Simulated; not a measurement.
# Stack of Ta2CF2 MXene under Zr2NO2 MXene, unshifted in a perpendicular field, part 2 of 4

Wanted: the out-of-plane response of the stack of Ta2CF2 MXene under Zr2NO2 MXene, unshifted. A positive field points along +c.

Plane-wave DFT, PBEsol-D3(BJ), built-in PAW.

So far. Step 2 (Relaxation): The lattice constant a goes from 3.222 to 3.196 Å.

### 3. Atoms held, field 0, start network

A sawtooth potential applies the field, turning back in the middle of the vacuum. With the dipole correction the typed value is the field outside the slab. The induced dipole is small, so the SCF threshold is tight.

The cell differs from the one that the last finished run ended in (c 55.610 → 29.407 Å).

Contents of input.yaml:

```yaml
crystal:
  lattice:
    - [3.1957896641, 0.0, 0.0]
    - [-1.5978948321, 2.7676350343, 0.0]
    - [0.0, 0.0, 29.4066314472]
  atoms:
    - { symbol: F, position: [0.3333333333, 0.6666666667, 0.3060534157] }
    - { symbol: Ta, position: [0.6666666667, 0.3333333333, 0.3527210903] }
    - { symbol: C, position: [0.0, 0.0, 0.3890785312] }
    - { symbol: Ta, position: [0.3333333333, 0.6666666667, 0.4259087427] }
    - { symbol: F, position: [0.6666666667, 0.3333333333, 0.4694531631] }
    - { symbol: O, position: [0.3333333333, 0.6666666667, 0.5352134835] }
    - { symbol: Zr, position: [0.6666666667, 0.3333333333, 0.5694942805] }
    - { symbol: "N", position: [0.0, 0.0, 0.6147669715] }
    - { symbol: Zr, position: [0.3333333333, 0.6666666667, 0.6603636282] }
    - { symbol: O, position: [0.6666666667, 0.3333333333, 0.6939465843] }
kpoints:
  mp_grid: { grid: [18, 18, 1] }
  band_path:
    path: [[0, 0, 0], [0.5, 0, 0], [0.33333333, 0.33333333, 0], [0, 0, 0]]
    npoints: 16
hamiltonian:
  xc: pbesol
  dispersion: d3bj
scf:
  occupations: { method: fermi_dirac, width: 0.02585 }
  convergence: { dr2_threshold: 1.0e-10 }
efield:
  axis: 3
  dipole_correction: true
  ramp_position: 0.97
  ramp_width: 0.06
  amplitude: 0
output:
  dos: { projected: true, e_range: [-6, 5] }
  bader: true
  write_potential: true
  write_density: true
  volumetric_format: npy
  elf: true
```

The run is started by

```console
$ dft run input.yaml --threads 4 --pin off --max-ram 12288MiB --backend cpu --events-out ev --progress --plain --runs-dir out
```

Numbers of over 12 decimals in the logs are rounded to 6 here.

The log of the run:

```text
[...]
Crystal: 10 atoms, lattice volume = 260.095 Å³
Basis set: ecut = 420 eV, 5139 PW (Γ)
Bands: 53, of which v1, the nominal top of the filled ones, is band 43 counted from 1 (42 counted from 0)
Symmetry: 6 space group operations
[...]
k-points: 37 of 324 (time reversal used)
[...]
SCF iter   1: F=—  HF=-31230.955376 eV  |F-HF|=—  |Δ(HF+E_count)|=         —  Δρ=1.20e-2  dr2=4.40e-1  ethr=1.77e-3  p=-0.028 e·Å  D=-1.95e-2 V/Å  ΔV_dip=0.57 eV  dr2_dipole=1.98e-2  V_vac-E_F(+/−)=5.26/4.69 eV  ⟨swp⟩=8.2  Hψ=9071  notcnv=0  defer=7
efield: sawtooth ramp at fractional position 0.9700 (set: `efield.ramp_position`, or a place that a band, a saddle search or an elastic batch's reference lends), width 0.0600; the density the first Hamiltonian is built on has a dipole p = -0.028 e·Å; the dipole correction subtracts the counter field D = -1.95e-2 V/Å, which shifts the + side's vacuum level by +0.57 eV against the − side's; the planar-averaged density in the ramp window peaks in size at 2.3e-5 e/Å³
[...]
SCF iter   2: F=—  HF=-31230.886919 eV  |F-HF|=—  |Δ(HF+E_count)|=   6.85e-2  Δρ=7.44e-3  dr2=1.04e-1  ethr=5.17e-4  p=-0.056 e·Å  D=-3.91e-2 V/Å  ΔV_dip=1.15 eV  dr2_dipole=3.42e-3  V_vac-E_F(+/−)=5.01/3.86 eV  ⟨swp⟩=3.0  Hψ=3653  notcnv=0  defer=134
[...]
SCF iter  11: F=-31230.862489 eV  HF=-31230.862489 eV  |F-HF|=3.64e-12  |Δ(HF+E_count)|=  1.71e-10  Δρ=9.94e-8  dr2=2.91e-11  ethr=1.00e-12  p=-0.059 e·Å  D=-4.07e-2 V/Å  ΔV_dip=1.20 eV  dr2_dipole=1.37e-13  V_vac-E_F(+/−)=4.96/3.76 eV  ⟨swp⟩=12.5  Hψ=6563  notcnv=0
SCF 1 converged in 11 iterations: F = -31230.862489 eV  dr2 = 2.91e-11
[...]
NSCF: frozen V_eff on 49 k-points
efield: sawtooth ramp at fractional position 0.9700 (kept from the solve that this one continues, or follows in the run), width 0.0600; the density the first Hamiltonian is built on has a dipole p = -0.059 e·Å; the dipole correction subtracts the counter field D = -4.07e-2 V/Å, which shifts the + side's vacuum level by +1.20 eV against the − side's; the planar-averaged density in the ramp window peaks in size at 3.1e-6 e/Å³
[...]
SCF converged after 11 iterations
Free energy (F): -31230.862489 eV
[...]
Internal energy: -31230.853921 eV  (E = F + TS)
E sigma→0 (E₀):  -31230.858205 eV
Entropy (-TS):   -0.008568 eV (-0.857 meV/atom)
Fermi energy:    4.614241 eV
Dipole field:    D = -0.040743 V/Å  (p = -0.058563 e·Å, saw-weighted, corrected)
Work function:   Φ+ = 4.9606 eV   Φ− = 3.7625 eV
Levels:          The Fermi level and band energies are counted from a zero that moves with the ramp; work functions are not
[...]
--- Band table (eV; the first three rows and the last of 37) ---
  k-point 0: bands = [... 39 lower, 1.5207, 2.8058, 2.8058, 4.2215, 5.1279, 5.1279, 5.1948, 5.5315, ... 6 higher]
  k-point 1: bands = [... 39 lower, 1.4468, 2.7072, 2.8813, 4.2360, 5.0981, 5.2344, 5.3038, 5.5591, ... 6 higher]
  k-point 2: bands = [... 39 lower, 1.2830, 2.4595, 3.1000, 4.2652, 4.8863, 5.5086, 5.5160, 5.7245, ... 6 higher]
  k-point 36: bands = [... 39 lower, 0.4886, 3.5032, 3.9477, 4.0438, 5.5986, 6.2088, 6.2614, 6.8236, ... 6 higher]
--- Bader charges: 10 sites ---
  site symbol  charge [e]  shift [e]
     0      F     -0.7687     0.0011
     1     Ta      1.7428     0.0015
     2      C     -1.9455     0.0009
     3     Ta      1.7902     0.0014
     4      F     -0.7759     0.0009
     5      O     -1.2773     0.0004
     6     Zr      2.1701     0.0001
     7      N     -1.8633     0.0010
     8     Zr      2.1905     0.0000
     9      O     -1.2629     0.0005
  estimated error of the sums over rays = 7.7e-4 e
```

Elapsed: 63 s, on 4 threads of Intel Xeon Platinum 8375C at 2.90GHz (Ice Lake), shared host; peak memory 1.1 GiB; 4.1 min of CPU time.

In the SCF lines HF is the Harris–Foulkes energy and dr2 the Hartree energy of the density residual, in eV; the loop may stop once dr2 is under the threshold and the program's other checks hold. Hψ counts applications of the Hamiltonian.

This step gave:

| Item | Value |
| --- | --- |
| energy at zero smearing | -31230.8582 eV |
| work function, upper face | 4.961 eV |
| work function, lower face | 3.762 eV |
| dipole along the normal | -0.05856 e·Å |
| step between the vacuum levels | 1.198 eV |

Running mean over a fixed 2.8 Å (it still follows the layers) of the planar mean; the ramp of the sawtooth is left out. Electron's electrostatic potential energy less the Fermi level against z:

```
z (Å)  electron's electrostatic potential energy less the Fermi level (eV)
    4                                                                 3.76
    5                                                                 3.76
    6                                                                 3.76
    7                                                                 3.58
    8                                                                0.582
    9                                                                -5.43
   10                                                                -11.6
   11                                                                -14.4
   12                                                                -14.2
   13                                                                -11.2
   14                                                                -5.11
   15                                                                -4.36
   16                                                                -9.26
   17                                                                -12.4
   18                                                                -12.3
   19                                                                -12.4
   20                                                                -9.77
   21                                                                -2.63
   22                                                                 3.63
   23                                                                 4.92
   24                                                                 4.96
   25                                                                 4.96
   26                                                                 4.96
```

The density of states has structure finer than the step of the table below, so its rows give means over 0.2 eV, whole bins alone (the curve runs from -6 to 1.91 eV). Peaks (eV: height): -5.83: 13.8, -5.75: 14.8, -5.50: 18.7, -5.37: 17.0, -5.01: 23.4, -4.54: 24.0, -3.71: 13.1.

Table of density of states by energy, zero at the Fermi level; means over each step:

```
energy (eV)  density of states (states/eV a cell)
       -5.8                                  10.5
       -5.6                                  10.6
       -5.4                                  12.8
       -5.2                                  9.35
       -5.0                                  8.91
       -4.8                                  2.01
       -4.6                                  9.35
       -4.4                                  5.30
       -4.2                                  4.59
       -4.0                                  3.19
       -3.8                                  6.47
       -3.6                                  4.90
       -3.4                                  2.79
       -3.2                                  2.26
       -3.0                                 0.934
       -2.8                                  1.03
       -2.6                                  1.18
       -2.4                                  1.62
       -2.2                                 0.935
       -2.0                                 0.597
       -1.8                                 0.468
       -1.6                                  1.25
       -1.4                                  1.62
       -1.2                                  1.04
       -1.0                                 0.872
       -0.8                                  1.34
       -0.6                                  2.40
       -0.4                                  2.27
       -0.2                                  3.05
        0.0                                  2.93
        0.2                                  2.85
        0.4                                  2.25
        0.6                                  1.78
        0.8                                  2.80
        1.0                                  4.19
        1.2                                  4.02
        1.4                                  5.67
        1.6                                  7.59
        1.8                                  8.38
```

Projected DOS per atom over height of the atomic layer and energy from the Fermi level. Layers: F Ta C Ta F O Zr N Zr O from below.

Ten even steps from '_' (0.00 states/eV) to '@' (2.81 states/eV), each cell a mean:
```
__%%__%%____--__--__
__**__**____::__..__
__--__--____::__..__
__..__..____..__..__
__..__..____..__..__
__..__..____::__::__
__..__..____..__..__
__..__..____________
__..__..____________
__::__::____________
____________________
__..__..____________
__..__..____________
__..__..____________
__..__..__..__::__..
__________--__**__==
__________--__==..==
__________++..--..%%
__________##..____--
__--@@--..==......==
..::++::..**==**==**
....==::__++--==--++
```
Columns: height of the atomic layer (Å) from 9 to 20.4 (not evenly spaced); rows upwards: energy from the Fermi level (eV) from -5.96 to 1.87.

Electronic bands along the path, in eV, zero at the Fermi level:

```
  point  band 39  band 40  band 41  band 42  band 43  band 44  band 45  band 46
      Γ    -3.09    -3.09    -1.81    -1.81    -0.39     0.51     0.51     0.58
halfway    -3.78    -3.50    -3.01    -0.47    -0.37    -0.14     1.05     1.52
      M    -3.95    -3.65    -3.64    -0.77     1.55     1.58     1.79     1.94
halfway    -4.28    -3.67    -2.79    -0.03     0.16     0.88     1.97     2.17
      K    -4.21    -4.13    -1.11    -0.67    -0.57     0.98     1.59     1.65
halfway    -4.20    -3.51    -2.33    -1.66     0.13     0.84     0.95     1.45
      Γ    -3.09    -3.09    -1.81    -1.81    -0.39     0.51     0.51     0.58
```

Valence density in the ca plane at fractional y = 0.333, with atoms of Ta and F and Zr and O within 0.2 Å of it. It is the smooth field of the valence electrons, not physical close to the nuclei.

Ten steps, logarithmic in the rise over the least value, from '0' (0 e/Å³) to '9' (12 e/Å³), each cell a mean:
```
00000000000000000000124565333222344211235554
00000000000000000000136777532223687411257776
00000000000000000000147777532224899521257776
00000000000000000000136777432223687411246775
00000000000000000001123554333322343211234553
00000000000000000002222233333443211012232222
00000000000000000012322223344443210012332222
00000000000000000001222233333332211011232222
```
Columns run along c (16.0 Å, from fractional 0.06 to 0.60 of the cell), rows up along a (3.2 Å). Atoms in or near the plane, at fractional coordinates: Ta at (0.35, 0.67), F at (0.47, 0.67), Zr at (0.57, 0.67).

Electrostatic potential energy in the ca plane at fractional y = 0.333, with atoms of Ta and F and Zr and O within 0.2 Å of it. With pseudopotentials it is smooth inside the atoms' cores, unlike the true potential.

Ten even steps from '0' (-58 eV) to '9' (9 eV), each cell a mean:
```
99999999999999999986446888888889999875357899
99999999999999999863003689998435999740004899
99999999999999999861001689997223899730003799
99999999999999999863003689988536999851015899
99999999999999999986556888888889999875467899
99999999999999999998888887677899999988888998
99999999999999999999999887667899999999899988
99999999999999999998888887778899999988888998
```
Columns run along c (16.0 Å, from fractional 0.10 to 0.64 of the cell; values clipped at the 3rd and 97th percentile), rows up along a (3.2 Å). Atoms in or near the plane, at fractional coordinates: Ta at (0.35, 0.67), F at (0.47, 0.67), Zr at (0.57, 0.67).

ELF in the ca plane at fractional y = 0.333, with atoms of Ta and F and Zr and O within 0.2 Å of it. It is the smooth field of the valence electrons, not physical close to the nuclei.

Ten even steps from '0' (0.00) to '9' (0.84), each cell a mean:
```
13664344211587301125773233112589852000000000
38767333215989820169788312126989984100000000
58327523226868930178249411137856985200000000
37777333215999720159888212125899974100000000
13553353211476201224663243112478752000000000
21124663232111014652112564233212210000000000
31246763343100026774214774245210000000000000
21124663221111004542112564222123310000000000
```
Columns run along c (16.0 Å, from fractional 0.32 to 0.86 of the cell), rows up along a (3.2 Å). Atoms in or near the plane, at fractional coordinates: Ta at (0.35, 0.67), F at (0.47, 0.67), Zr at (0.57, 0.67), O at (0.69, 0.67).

The work function of the upper face is 4.96 eV.

### 4. Atoms held, field 0.1 V/Å

Edit input.yaml of step 3 so:

```diff
@@ -30,8 +30,6 @@
   dipole_correction: true
-  ramp_position: 0.97
-  ramp_width: 0.06
-  amplitude: 0
+  ramp_position: 0.9477
+  ramp_width: 0.1111
+  amplitude: 0.1
 output:
-  dos: { projected: true, e_range: [-6, 5] }
-  bader: true
   write_potential: true
@@ -39,2 +37 @@
   volumetric_format: npy
-  elf: true
```

The log of the run:

```text
[...]
Crystal: 10 atoms, lattice volume = 260.095 Å³
Basis set: ecut = 420 eV, 5139 PW (Γ)
Bands: 53, of which v1, the nominal top of the filled ones, is band 43 counted from 1 (42 counted from 0)
Symmetry: 6 space group operations
[...]
k-points: 37 of 324 (time reversal used)
[...]
k-point 0: bands = [... 39 lower, 1.5238, 2.8063, 2.8063, 4.2186, 5.1296, 5.1296, 5.1833, 5.5252, ... 6 higher]
  k-point 1: bands = [... 39 lower, 1.4498, 2.7074, 2.8817, 4.2338, 5.0995, 5.2362, 5.2979, 5.5448, ... 6 higher]
  k-point 2: bands = [... 39 lower, 1.2894, 2.4592, 3.1004, 4.2639, 4.8886, 5.5104, 5.5169, 5.7015, ... 6 higher]
  k-point 36: bands = [... 39 lower, 0.4982, 3.5011, 3.9462, 4.0436, 5.6012, 6.2139, 6.2621, 6.8229, ... 6 higher]
[key lines of the parts left out:]
SCF converged after 15 iterations
Free energy (F): -31230.859586 eV
Fermi energy:    4.615356 eV
Dipole field:    D = 0.000340 V/Å  (p = 0.000489 e·Å, saw-weighted, corrected)
```

Elapsed: 34 s, on 4 threads; peak memory 1 GiB.

The dipole is 4.9e-4 e·Å, 0.0591 e·Å from its value without field.

### 5. Atoms held, field -0.1 V/Å

Edit input.yaml of step 4 so:

```diff
@@ -32,3 +32,3 @@
   ramp_width: 0.1111
-  amplitude: 0.1
+  amplitude: -0.1
 output:
```

The log of the run:

```text
[...]
Crystal: 10 atoms, lattice volume = 260.095 Å³
Basis set: ecut = 420 eV, 5139 PW (Γ)
Bands: 53, of which v1, the nominal top of the filled ones, is band 43 counted from 1 (42 counted from 0)
Symmetry: 6 space group operations
[...]
k-points: 37 of 324 (time reversal used)
[...]
k-point 0: bands = [... 39 lower, 1.5095, 2.7971, 2.7971, 4.2160, 5.1181, 5.1181, 5.1968, 5.5295, ... 6 higher]
  k-point 1: bands = [... 39 lower, 1.4356, 2.6988, 2.8726, 4.2300, 5.0884, 5.2245, 5.3002, 5.5650, ... 6 higher]
  k-point 2: bands = [... 39 lower, 1.2685, 2.4516, 3.0915, 4.2584, 4.8758, 5.4987, 5.5066, 5.7364, ... 6 higher]
  k-point 36: bands = [... 39 lower, 0.4713, 3.4970, 3.9409, 4.0357, 5.5877, 6.1955, 6.2525, 6.8160, ... 6 higher]
[key lines of the parts left out:]
SCF converged after 16 iterations
Free energy (F): -31230.871299 eV
Fermi energy:    4.604936 eV
Dipole field:    D = -0.081833 V/Å  (p = -0.117624 e·Å, saw-weighted, corrected)
```

It took 35 s on 4 threads; peak memory 1 GiB; 2.3 min of CPU time.

The dipole is -0.118 e·Å, -0.0591 e·Å from its value without field.

### 6. Atoms held, field 0.2 V/Å

Edit input.yaml of step 5 so:

```diff
@@ -32,3 +32,3 @@
   ramp_width: 0.1111
-  amplitude: -0.1
+  amplitude: 0.2
 output:
```

The log of the run:

```text
[...]
Crystal: 10 atoms, lattice volume = 260.095 Å³
Basis set: ecut = 420 eV, 5139 PW (Γ)
Bands: 53, of which v1, the nominal top of the filled ones, is band 43 counted from 1 (42 counted from 0)
Symmetry: 6 space group operations
[...]
k-points: 37 of 324 (time reversal used)
[...]
k-point 0: bands = [... 39 lower, 1.5304, 2.8103, 2.8103, 4.2191, 5.1349, 5.1349, 5.1738, 5.5224, ... 6 higher]
  k-point 1: bands = [... 39 lower, 1.4564, 2.7110, 2.8856, 4.2350, 5.1044, 5.2414, 5.2940, 5.5338, ... 6 higher]
  k-point 2: bands = [... 39 lower, 1.2994, 2.4623, 3.1042, 4.2659, 4.8944, 5.5157, 5.5208, 5.6793, ... 6 higher]
  k-point 36: bands = [... 39 lower, 0.5118, 3.5025, 3.9481, 4.0470, 5.6074, 6.2225, 6.2662, 6.8257, ... 6 higher]
[key lines of the parts left out:]
SCF converged after 15 iterations
Free energy (F): -31230.862588 eV
Fermi energy:    4.619950 eV
Dipole field:    D = 0.041427 V/Å  (p = 0.059546 e·Å, saw-weighted, corrected)
```

It took 37 s on 4 threads; peak memory 1 GiB.

The dipole is 0.0595 e·Å, 0.118 e·Å from its value without field.

### 7. Atoms held, field -0.2 V/Å

Edit input.yaml of step 6 so:

```diff
@@ -32,3 +32,3 @@
   ramp_width: 0.1111
-  amplitude: 0.2
+  amplitude: -0.2
 output:
```

The log of the run:

```text
[...]
Crystal: 10 atoms, lattice volume = 260.095 Å³
Basis set: ecut = 420 eV, 5139 PW (Γ)
Bands: 53, of which v1, the nominal top of the filled ones, is band 43 counted from 1 (42 counted from 0)
Symmetry: 6 space group operations
[...]
k-points: 37 of 324 (time reversal used)
[...]
k-point 0: bands = [... 39 lower, 1.5018, 2.7918, 2.7918, 4.2139, 5.1117, 5.1117, 5.2012, 5.5311, ... 6 higher]
  k-point 1: bands = [... 39 lower, 1.4279, 2.6938, 2.8674, 4.2273, 5.0821, 5.2182, 5.2990, 5.5741, ... 6 higher]
  k-point 2: bands = [... 39 lower, 1.2575, 2.4471, 3.0864, 4.2550, 4.8689, 5.4922, 5.5005, 5.7489, ... 6 higher]
  k-point 36: bands = [... 39 lower, 0.4579, 3.4944, 3.9377, 4.0310, 5.5804, 6.1856, 6.2471, 6.8119, ... 6 higher]
[key lines of the parts left out:]
SCF converged after 15 iterations
Free energy (F): -31230.886014 eV
Fermi energy:    4.599126 eV
Dipole field:    D = -0.122930 V/Å  (p = -0.176696 e·Å, saw-weighted, corrected)
```

Elapsed: 35 s, on 4 threads; peak memory 1 GiB.

The dipole is -0.177 e·Å, -0.118 e·Å from its value without field.

(Part 2 of 4 ends here.)

[Logs are printed without paths, hosts, clocks, repeated set-up lines and the standing remarks that a program may print on its own settings, such as how far it seeks lower states.]

[Hosts, paths, dates, database ids (printed as entryN), source tags and the programs' standing remarks are cut or masked in the printed files.]

[Maps of the electrostatic potential energy from the program leave out the sawtooth potential of an applied field or a dipole correction, so their vacuum need not be flat; planar profiles and work functions include it.]
